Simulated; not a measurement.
# Dielectric response of BaF2 (110) films, part 3 of 4

Aim: the electronic and static ε of fluorite BaF2 (110) from films of several thicknesses in a field.

Plane-wave DFT, LDA, built-in PAW.

So far. Step 8 (Response with the atoms relaxed, 12 atoms, units 4): The induced dipole is that of a conductor 7.75 Å thick. Step 9 (Relaxation, 18 atoms, units 6): The gap is 5.83 eV, with the valence edge 6.75 eV and the conduction edge 0.92 eV under the upper vacuum level.

### 10. Single point, 18 atoms, units 6, field 0.05 V/Å

input.yaml reads:

```yaml
crystal:
  lattice:
    - [4.38406204, 0.0, 0.0]
    - [0.0, 6.2, 0.0]
    - [0.0, 0.0, 28.9601551084]
  atoms:
    - { symbol: Ba, position: [0.5, 0.5, 0.3253758251] }
    - { symbol: F, position: [0.0, 0.7245262801, 0.3229686936] }
    - { symbol: F, position: [0.0, 0.2754737199, 0.3229686936] }
    - { symbol: Ba, position: [0.0, 0.0, 0.3891689508] }
    - { symbol: F, position: [0.5, 0.2458770597, 0.3925572147] }
    - { symbol: F, position: [0.5, 0.7541229403, 0.3925572147] }
    - { symbol: Ba, position: [0.5, 0.5, 0.465550372] }
    - { symbol: F, position: [0.0, 0.7447759118, 0.4633144031] }
    - { symbol: F, position: [0.0, 0.2552240882, 0.4633144031] }
    - { symbol: Ba, position: [0.0, 0.0, 0.5344496925] }
    - { symbol: F, position: [0.5, 0.2447752374, 0.536685654] }
    - { symbol: F, position: [0.5, 0.7552247626, 0.536685654] }
    - { symbol: Ba, position: [0.5, 0.5, 0.61083097] }
    - { symbol: F, position: [0.0, 0.7458761042, 0.6074427953] }
    - { symbol: F, position: [0.0, 0.2541238958, 0.6074427953] }
    - { symbol: Ba, position: [0.0, 0.0, 0.6746240675] }
    - { symbol: F, position: [0.5, 0.2245284479, 0.6770313003] }
    - { symbol: F, position: [0.5, 0.7754715521, 0.6770313003] }
kpoints:
  mp_grid: { grid: [6, 4, 1] }
hamiltonian:
  xc: lda
scf:
  occupations: { method: fixed }
  convergence: { dr2_threshold: 1.0e-10 }
efield:
  axis: 3
  dipole_correction: true
  ramp_position: 0.97
  ramp_width: 0.06
  amplitude: 0.05
output:
  write_potential: true
  write_density: true
  volumetric_format: npy
```

Command:

```sh
> dft run input.yaml --threads 4 --pin off --max-ram 12288MiB --backend cpu --events-out ev --progress --plain --runs-dir out
```

Numbers of over 12 decimals in the logs are rounded to 6 here.

The log of the run:

```text
[...]
Crystal: 18 atoms, lattice volume = 787.171 Å³
Basis set: ecut = 420 eV, 15419 PW (Γ)
Bands: 90, of which v1, the nominal top of the filled ones, is band 72 counted from 1 (71 counted from 0)
Symmetry: 4 space group operations
k-points: 12 of 24
[...]
k-point 0: bands = [... 68 lower, -2.4417, -2.4244, -2.3138, -2.2339, 3.3707, 3.7103, 4.3060, 4.5465, ... 14 higher]
  k-point 1: bands = [... 68 lower, -2.4871, -2.4575, -2.2836, -2.2683, 3.6365, 3.9884, 4.5990, 4.7221, ... 14 higher]
  k-point 2: bands = [... 68 lower, -2.4605, -2.4385, -2.2619, -2.2570, 4.1068, 4.4562, 4.5528, 4.9001, ... 14 higher]
  k-point 11: bands = [... 68 lower, -2.5710, -2.5249, -2.5127, -2.3371, 4.7717, 4.7890, 5.1248, 5.1456, ... 14 higher]
[key lines of the parts left out:]
SCF converged after 13 iterations
Free energy (F): -44238.112009 eV
Fermi energy:    -2.231934 eV
Dipole field:    D = 0.013114 V/Å  (p = 0.057049 e·Å, saw-weighted, corrected)
```

Wall time 41 s (4 threads of Arm Neoverse V1, shared host); peak memory 2 GiB.

The dipole is 0.0570 e·Å, and the gap on the mesh 5.603 eV.

### 11. Single point, 18 atoms, units 6, field -0.05 V/Å

input.yaml: that of step 10 with these lines changed.

```diff
@@ -36,3 +36,3 @@
   ramp_width: 0.06
-  amplitude: 0.05
+  amplitude: -0.05
 output:
```

The log of the run:

```text
[...]
Crystal: 18 atoms, lattice volume = 787.171 Å³
Basis set: ecut = 420 eV, 15419 PW (Γ)
Bands: 90, of which v1, the nominal top of the filled ones, is band 72 counted from 1 (71 counted from 0)
Symmetry: 4 space group operations
k-points: 12 of 24
[...]
k-point 0: bands = [... 68 lower, -2.4417, -2.4244, -2.3138, -2.2339, 3.3708, 3.7103, 4.3062, 4.5465, ... 14 higher]
  k-point 1: bands = [... 68 lower, -2.4871, -2.4576, -2.2835, -2.2683, 3.6366, 3.9884, 4.5992, 4.7221, ... 14 higher]
  k-point 2: bands = [... 68 lower, -2.4605, -2.4385, -2.2619, -2.2570, 4.1071, 4.4561, 4.5526, 4.9003, ... 14 higher]
  k-point 11: bands = [... 68 lower, -2.5710, -2.5249, -2.5127, -2.3371, 4.7718, 4.7890, 5.1248, 5.1456, ... 14 higher]
[key lines of the parts left out:]
SCF converged after 13 iterations
Free energy (F): -44238.112009 eV
Fermi energy:    -2.231931 eV
Dipole field:    D = -0.013115 V/Å  (p = -0.057054 e·Å, saw-weighted, corrected)
```

It took 41 s on 4 threads; peak memory 2 GiB.

The dipole is -0.0571 e·Å, and the gap on the mesh 5.603 eV.

### 12. Response with the atoms held, 18 atoms, units 6

This step: plane-wave DFT, LDA, built-in PAW; response to a field along the normal, atoms held.

Local field over the applied field, running mean. From the potentials at -0.05 and 0.05 V/Å; running mean over 2.192 Å, taken twice. Local field over applied field against z:

```tsv
z (Å)	local field over applied field
4.5	1.000
5.0	0.999
5.5	0.997
6.0	0.990
6.5	0.969
7.0	0.924
7.5	0.846
8.0	0.741
8.5	0.623
9.0	0.517
9.5	0.439
10.0	0.396
10.5	0.385
11.0	0.390
11.5	0.401
12.0	0.411
12.5	0.416
13.0	0.415
13.5	0.411
14.0	0.407
14.5	0.406
15.0	0.408
15.5	0.411
16.0	0.415
16.5	0.416
17.0	0.410
17.5	0.400
18.0	0.390
18.5	0.385
19.0	0.399
19.5	0.444
20.0	0.524
20.5	0.633
21.0	0.750
21.5	0.853
22.0	0.929
22.5	0.972
23.0	0.991
23.5	0.997
24.0	0.999
```

The induced dipole is that of a conductor 7.60 Å thick.

### 13. Relaxing the slab, 27 atoms, units 9

This step: plane-wave DFT, LDA, built-in PAW.

System of this step: BaF2 (110), 9 units. The cell holds 27 atoms: 9 Ba and 18 F. Its edges and angles: a = 4.384 Å, b = 6.200 Å, c = 35.536 Å, α = 90.0°, β = 90.0°, γ = 90.0°. It derives from BaF2 (fluorite BaF2). Vacuum lies along c.

The next thickness, treated alike, so that differences show the interior and the faces cancel.

input.yaml reads:

```yaml
crystal:
  lattice:
    - [4.38406204, 0.0, 0.0]
    - [0.0, 6.2, 0.0]
    - [0.0, 0.0, 35.5362481734]
  atoms:
    - { symbol: Ba, position: [0.5, 0.5, 0.2532625266] }
    - { symbol: F, position: [0.0, 0.75, 0.2532625266] }
    - { symbol: F, position: [0.0, 0.25, 0.2532625266] }
    - { symbol: Ba, position: [0.0, 0.0, 0.314946895] }
    - { symbol: F, position: [0.5, 0.25, 0.314946895] }
    - { symbol: F, position: [0.5, 0.75, 0.314946895] }
    - { symbol: Ba, position: [0.5, 0.5, 0.3766312633] }
    - { symbol: F, position: [0.0, 0.75, 0.3766312633] }
    - { symbol: F, position: [0.0, 0.25, 0.3766312633] }
    - { symbol: Ba, position: [0.0, 0.0, 0.4383156317] }
    - { symbol: F, position: [0.5, 0.25, 0.4383156317] }
    - { symbol: F, position: [0.5, 0.75, 0.4383156317] }
    - { symbol: Ba, position: [0.5, 0.5, 0.5] }
    - { symbol: F, position: [0.0, 0.75, 0.5] }
    - { symbol: F, position: [0.0, 0.25, 0.5] }
    - { symbol: Ba, position: [0.0, 0.0, 0.5616843683] }
    - { symbol: F, position: [0.5, 0.25, 0.5616843683] }
    - { symbol: F, position: [0.5, 0.75, 0.5616843683] }
    - { symbol: Ba, position: [0.5, 0.5, 0.6233687367] }
    - { symbol: F, position: [0.0, 0.75, 0.6233687367] }
    - { symbol: F, position: [0.0, 0.25, 0.6233687367] }
    - { symbol: Ba, position: [0.0, 0.0, 0.685053105] }
    - { symbol: F, position: [0.5, 0.25, 0.685053105] }
    - { symbol: F, position: [0.5, 0.75, 0.685053105] }
    - { symbol: Ba, position: [0.5, 0.5, 0.7467374734] }
    - { symbol: F, position: [0.0, 0.75, 0.7467374734] }
    - { symbol: F, position: [0.0, 0.25, 0.7467374734] }
kpoints:
  mp_grid: { grid: [6, 4, 1] }
hamiltonian:
  xc: lda
scf:
  occupations: { method: fixed }
  convergence: { dr2_threshold: 1.0e-09 }
efield:
  axis: 3
  dipole_correction: true
  ramp_position: 0.97
  ramp_width: 0.06
relax:
  f_tol: 0.003
  max_steps: 100
output:
  eigenvalues: true
  dos: { projected: true, e_range: [-7, 7] }
  write_potential: true
  write_density: true
  volumetric_format: npy
checkpoint:
  write: rel9.run
  compress: false
  write_wavefunctions: false
```

The log of the run:

```text
[...]
Crystal: 27 atoms, lattice volume = 965.917 Å³
Basis set: ecut = 420 eV, 18889 PW (Γ)
Bands: 135, of which v1, the nominal top of the filled ones, is band 108 counted from 1 (107 counted from 0)
Symmetry: 4 space group operations
k-points: 12 of 24
[...]
- { symbol: Ba, position: [0.500000, 0.500000, 0.616566] }
[...]
- { symbol: Ba, position: [0, -2.175047984271757e-18, 0.678132] }
    - { symbol: F, position: [0.500000, 0.245902, 0.675734] }
    - { symbol: F, position: [0.500000, 0.754098, 0.675734] }
    - { symbol: Ba, position: [0.500000, 0.500000, 0.730503] }
    - { symbol: F, position: [0, 0.724531, 0.732221] }
    - { symbol: F, position: [0, 0.275469, 0.732221] }
[key lines of the parts left out:]
SCF converged after 8 iterations
Free energy (F): -66358.079930 eV
Fermi energy:    -1.325626 eV
Dipole field:    D = 0.000000 V/Å  (p = 0.000000 e·Å, saw-weighted, corrected)
Work function:   Φ+ = 6.7256 eV   Φ− = 6.7255 eV
```

The job ended after 8.1 min (4 threads; peak memory 3 GiB; 32 min of CPU time).

The steps of the relaxation:

```tsv
step	energy less that of the first step (eV)	largest force component (eV/Å)
1	0.0000	1.1134
2	-0.4489	0.4312
3	-0.7016	0.1043
4	-0.8373	0.0432
5	-0.8545	0.0205
6	-0.8547	0.0057
7	-0.8547	0.0007
```

The run keeps the 4 symmetry operations that it works with, so distortions that break them were not tested.

The atoms that moved most (Å):

```tsv
atom	dx	dy	dz	length
Ba1	0.000	0.000	0.577	0.577
Ba25	0.000	0.000	-0.577	0.577
F2	0.000	-0.158	0.516	0.539
F3	0.000	0.158	0.516	0.539
F26	0.000	-0.158	-0.516	0.539
F27	0.000	0.158	-0.516	0.539
F23	0.000	-0.025	-0.331	0.332
F24	0.000	0.025	-0.331	0.332
```

Running mean over 2.192 Å of the planar mean; the ramp of the sawtooth is left out. Electron's electrostatic potential energy less the highest filled level against z:

```tsv
z (Å)	electron's electrostatic potential energy less the highest filled level (eV)
4	6.73
5	6.73
6	6.72
7	6.69
8	5.73
9	1.81
10	0.0198
11	-0.171
12	0.598
13	0.655
14	0.495
15	0.260
16	0.538
17	0.351
18	0.617
19	0.305
20	0.523
21	0.189
22	0.712
23	0.512
24	0.444
25	-0.525
26	0.775
27	3.54
28	6.51
29	6.72
30	6.73
31	6.73
32	6.73
```

The relaxation took 7 steps and lowered the energy by 0.85 eV; the largest force on the free atoms ends at 7.3e-4 eV/Å.

The gap is 5.84 eV, with the valence edge 6.73 eV and the conduction edge 0.88 eV under the upper vacuum level.

### 14. Single point, 27 atoms, units 9, field 0.05 V/Å

input.yaml reads:

```yaml
crystal:
  lattice:
    - [4.38406204, 0.0, 0.0]
    - [0.0, 6.2, 0.0]
    - [0.0, 0.0, 35.5362481734]
  atoms:
    - { symbol: Ba, position: [0.5, 0.5, 0.2694966658] }
    - { symbol: F, position: [0.0, 0.7245305646, 0.2677789751] }
    - { symbol: F, position: [0.0, 0.2754694354, 0.2677789751] }
    - { symbol: Ba, position: [0.0, 0.0, 0.3218684957] }
    - { symbol: F, position: [0.5, 0.2459016572, 0.3242658346] }
    - { symbol: F, position: [0.5, 0.7540983428, 0.3242658346] }
    - { symbol: Ba, position: [0.5, 0.5, 0.3834339706] }
    - { symbol: F, position: [0.0, 0.7449688313, 0.3823013223] }
    - { symbol: F, position: [0.0, 0.2550311687, 0.3823013223] }
    - { symbol: Ba, position: [0.0, 0.0, 0.4410010966] }
    - { symbol: F, position: [0.5, 0.244281898, 0.4414547339] }
    - { symbol: F, position: [0.5, 0.755718102, 0.4414547339] }
    - { symbol: Ba, position: [0.5, 0.5, 0.5] }
    - { symbol: F, position: [0.0, 0.7446941214, 0.5] }
    - { symbol: F, position: [0.0, 0.2553058786, 0.5] }
    - { symbol: Ba, position: [0.0, 0.0, 0.5589989035] }
    - { symbol: F, position: [0.5, 0.244281898, 0.5585452661] }
    - { symbol: F, position: [0.5, 0.755718102, 0.5585452661] }
    - { symbol: Ba, position: [0.5, 0.5, 0.6165660294] }
    - { symbol: F, position: [0.0, 0.7449688313, 0.6176986777] }
    - { symbol: F, position: [0.0, 0.2550311687, 0.6176986777] }
    - { symbol: Ba, position: [0.0, 0.0, 0.6781315044] }
    - { symbol: F, position: [0.5, 0.2459016575, 0.6757341653] }
    - { symbol: F, position: [0.5, 0.7540983425, 0.6757341653] }
    - { symbol: Ba, position: [0.5, 0.5, 0.7305033343] }
    - { symbol: F, position: [0.0, 0.7245305649, 0.7322210249] }
    - { symbol: F, position: [0.0, 0.2754694351, 0.7322210249] }
kpoints:
  mp_grid: { grid: [6, 4, 1] }
hamiltonian:
  xc: lda
scf:
  occupations: { method: fixed }
  convergence: { dr2_threshold: 1.0e-10 }
efield:
  axis: 3
  dipole_correction: true
  ramp_position: 0.97
  ramp_width: 0.06
  amplitude: 0.05
output:
  write_potential: true
  write_density: true
  volumetric_format: npy
```

The log of the run:

```text
[...]
Crystal: 27 atoms, lattice volume = 965.917 Å³
Basis set: ecut = 420 eV, 18889 PW (Γ)
Bands: 135, of which v1, the nominal top of the filled ones, is band 108 counted from 1 (107 counted from 0)
Symmetry: 4 space group operations
k-points: 12 of 24
[...]
k-point 0: bands = [... 104 lower, -1.4899, -1.3644, -1.2432, -1.1633, 4.2935, 4.7495, 5.1764, 5.3918, ... 23 higher]
  k-point 1: bands = [... 104 lower, -1.5152, -1.4333, -1.2128, -1.1982, 4.5561, 5.0339, 5.5074, 5.6485, ... 23 higher]
  k-point 2: bands = [... 104 lower, -1.5174, -1.4941, -1.1912, -1.1858, 5.0229, 5.4752, 5.5009, 5.9536, ... 23 higher]
  k-point 11: bands = [... 104 lower, -1.5293, -1.5009, -1.4552, -1.2673, 5.6827, 5.7165, 5.9160, 5.9442, ... 23 higher]
[key lines of the parts left out:]
SCF converged after 13 iterations
Free energy (F): -66358.082051 eV
Fermi energy:    -1.161419 eV
Dipole field:    D = 0.015888 V/Å  (p = 0.084812 e·Å, saw-weighted, corrected)
```

It took 94 s on 4 threads; peak memory 3.3 GiB.

The dipole is 0.0848 e·Å, and the gap on the mesh 5.455 eV.

### 15. Single point, 27 atoms, units 9, field -0.05 V/Å

input.yaml: that of step 14 with these lines changed.

```diff
@@ -45,3 +45,3 @@
   ramp_width: 0.06
-  amplitude: 0.05
+  amplitude: -0.05
 output:
```

The log of the run:

```text
[...]
Crystal: 27 atoms, lattice volume = 965.917 Å³
Basis set: ecut = 420 eV, 18889 PW (Γ)
Bands: 135, of which v1, the nominal top of the filled ones, is band 108 counted from 1 (107 counted from 0)
Symmetry: 4 space group operations
k-points: 12 of 24
[...]
k-point 0: bands = [... 104 lower, -1.4899, -1.3644, -1.2432, -1.1633, 4.2935, 4.7495, 5.1764, 5.3918, ... 23 higher]
  k-point 1: bands = [... 104 lower, -1.5152, -1.4333, -1.2128, -1.1982, 4.5561, 5.0339, 5.5074, 5.6485, ... 23 higher]
  k-point 2: bands = [... 104 lower, -1.5174, -1.4941, -1.1912, -1.1858, 5.0229, 5.4752, 5.5009, 5.9536, ... 23 higher]
  k-point 11: bands = [... 104 lower, -1.5293, -1.5009, -1.4552, -1.2673, 5.6827, 5.7165, 5.9160, 5.9442, ... 23 higher]
[key lines of the parts left out:]
SCF converged after 13 iterations
Free energy (F): -66358.082051 eV
Fermi energy:    -1.161419 eV
Dipole field:    D = -0.015888 V/Å  (p = -0.084812 e·Å, saw-weighted, corrected)
```

The job ended after 93 s (4 threads; peak memory 3.3 GiB; 6.1 min of CPU time).

The dipole is -0.0848 e·Å, and the gap on the mesh 5.455 eV.

### 16. Response with the atoms held, 27 atoms, units 9

This step: plane-wave DFT, LDA, built-in PAW; response to a field along the normal, atoms held.

Local field over the applied field, running mean. From the potentials at -0.05 and 0.05 V/Å; running mean over 2.192 Å, taken twice. The local field over applied field by z:

```tsv
z (Å)	local field over applied field
5	0.999
6	0.993
7	0.941
8	0.776
9	0.548
10	0.406
11	0.388
12	0.408
13	0.415
14	0.410
15	0.408
16	0.409
17	0.410
18	0.410
19	0.410
20	0.409
21	0.408
22	0.412
23	0.415
24	0.398
25	0.386
26	0.455
27	0.652
28	0.868
29	0.976
30	0.998
```

The induced dipole is that of a conductor 11.29 Å thick.

### 17. Field on, atoms free, 27 atoms, units 9, field 0.05 V/Å

This step: plane-wave DFT, LDA, built-in PAW.

The same pair of relaxations in the field for this thickness.

input.yaml: that of step 15 with these lines changed.

```diff
@@ -45,3 +45,6 @@
   ramp_width: 0.06
-  amplitude: -0.05
+  amplitude: 0.05
+relax:
+  f_tol: 0.0006
+  max_steps: 70
 output:
```

The log of the run:

```text
[...]
Crystal: 27 atoms, lattice volume = 965.917 Å³
Basis set: ecut = 420 eV, 18889 PW (Γ)
Bands: 135, of which v1, the nominal top of the filled ones, is band 108 counted from 1 (107 counted from 0)
Symmetry: 4 space group operations
k-points: 12 of 24
[...]
- { symbol: Ba, position: [0, 0, 0.559071] }
[...]
- { symbol: Ba, position: [0.500000, 0.500000, 0.616658] }
[...]
- { symbol: Ba, position: [0, 0, 0.678193] }
    - { symbol: F, position: [0.500000, 0.246005, 0.675734] }
    - { symbol: F, position: [0.500000, 0.753995, 0.675734] }
    - { symbol: Ba, position: [0.500000, 0.500000, 0.730618] }
    - { symbol: F, position: [0, 0.724426, 0.732124] }
    - { symbol: F, position: [0, 0.275574, 0.732124] }
[key lines of the parts left out:]
SCF converged after 9 iterations
Free energy (F): -66358.083109 eV
Fermi energy:    -1.280233 eV
Dipole field:    D = 0.023819 V/Å  (p = 0.127148 e·Å, saw-weighted, corrected)
```

The job ended after 3 min (4 threads; peak memory 2.8 GiB).

No atom moved by 0.005 Å in the relaxation.

The relaxation took 3 steps and lowered the energy by 0.0011 eV; the largest force on the free atoms ends at 5.3e-4 eV/Å.

The dipole is 0.127 e·Å, and the gap on the mesh 5.703 eV.

### 18. Field on, atoms free, 27 atoms, units 9, field -0.05 V/Å

The opposite sign, again from the field-free geometry; the difference of the two cancels what relaxes without a field.

input.yaml: that of step 17 with these lines changed.

```diff
@@ -45,3 +45,3 @@
   ramp_width: 0.06
-  amplitude: 0.05
+  amplitude: -0.05
 relax:
```

The log of the run:

```text
[...]
Crystal: 27 atoms, lattice volume = 965.917 Å³
Basis set: ecut = 420 eV, 18889 PW (Γ)
Bands: 135, of which v1, the nominal top of the filled ones, is band 108 counted from 1 (107 counted from 0)
Symmetry: 4 space group operations
k-points: 12 of 24
[...]
- { symbol: Ba, position: [0, 0, 0.558927] }
[...]
- { symbol: Ba, position: [0.500000, 0.500000, 0.616474] }
[...]
- { symbol: Ba, position: [0, 0, 0.678073] }
    - { symbol: F, position: [0.500000, 0.245807, 0.675732] }
    - { symbol: F, position: [0.500000, 0.754193, 0.675732] }
    - { symbol: Ba, position: [0.500000, 0.500000, 0.730383] }
    - { symbol: F, position: [0, 0.724650, 0.732316] }
    - { symbol: F, position: [0, 0.275350, 0.732316] }
[key lines of the parts left out:]
SCF converged after 9 iterations
Free energy (F): -66358.083109 eV
Fermi energy:    -1.280233 eV
Dipole field:    D = -0.023819 V/Å  (p = -0.127148 e·Å, saw-weighted, corrected)
```

Elapsed: 3.1 min, on 4 threads; peak memory 2.8 GiB.

No atom moved by 0.005 Å in the relaxation.

The relaxation took 3 steps and lowered the energy by 0.0011 eV; the largest force on the free atoms ends at 5.3e-4 eV/Å.

The dipole is -0.127 e·Å, and the gap on the mesh 5.703 eV.

### 19. Response with the atoms relaxed, 27 atoms, units 9

This step: plane-wave DFT, LDA, built-in PAW; response to a field along the normal, atoms relaxed.

Numbers from this step:

```yaml
equivalent_conductor_thickness_p_eps_0ae: 16.93 Å
inner_field_over_outer_field: 0.1237
local_eps_in_the_middle: 8.082
```

Local field over the applied field, running mean. From the potentials at -0.05 and 0.05 V/Å; running mean over 2.192 Å, taken twice. The local field over applied field by z:

```tsv
z (Å)	local field over applied field
5	0.999
6	0.996
7	0.933
8	0.681
9	0.231
10	-0.00574
11	0.0955
12	0.187
13	0.149
14	0.1000
15	0.124
16	0.144
17	0.122
18	0.121
19	0.147
20	0.133
21	0.0953
22	0.131
23	0.206
24	0.126
25	0.0191
26	0.110
27	0.427
28	0.813
29	0.993
30	0.998
```

The induced dipole is that of a conductor 16.93 Å thick.

### 20. Electronic ε from the series

This step: plane-wave DFT, LDA, built-in PAW; permittivity from the thickness series, atoms held.

Each added layer adds t(1 − 1/ε) to the dipole term, so the slope against thickness gives ε without a choice of where the film ends.

This step gave:

```
slope                : 0.5924
intercept of the fit : 1.517 Å
ε of the interior    : 2.453
```

Table of equivalent conductor thickness by distance between the outer atoms:

```tsv
distance between the outer atoms (Å)	equivalent conductor thickness (Å)
6.09	5.12
10.25	7.60
16.50	11.3
```

By hand, from the thinnest and the thickest film: slope = (11.292 − 5.125) / (16.505 − 6.095) = 0.592, so ε = 1/(1 − 0.592) = 2.45.

### 21. Static ε from the series

This step: plane-wave DFT, LDA, built-in PAW; permittivity from the thickness series, atoms relaxed.

The same fit for the relaxed films. The nearer its slope lies to 1, the more ε hangs on small errors.

This step gave:

| Item | Value |
| --- | --- |
| slope | 0.8814 |
| intercept of the fit | 2.382 Å |
| ε of the interior | 8.434 |

The equivalent conductor thickness by distance between the outer atoms:

```tsv
distance between the outer atoms (Å)	equivalent conductor thickness (Å)
6.09	7.75
16.50	16.9
```

By hand, from the thinnest and the thickest film: slope = (16.929 − 7.754) / (16.504 − 6.095) = 0.881, so ε = 1/(1 − 0.881) = 8.44. One nm of such a film has the capacitance of 3.9/8.44 = 0.46 nm of SiO₂ (its equivalent oxide thickness).

(Continued in part 4 of 4.)

[Logs are printed without paths, hosts, clocks, repeated set-up lines and the standing remarks that a program may print on its own settings, such as how far it seeks lower states.]

[Hosts, paths, dates, database ids (printed as entryN), source tags and the programs' standing remarks are cut or masked in the printed files.]

[Maps of the electrostatic potential energy from the program leave out the sawtooth potential of an applied field or a dipole correction, so their vacuum need not be flat; planar profiles and work functions include it.]
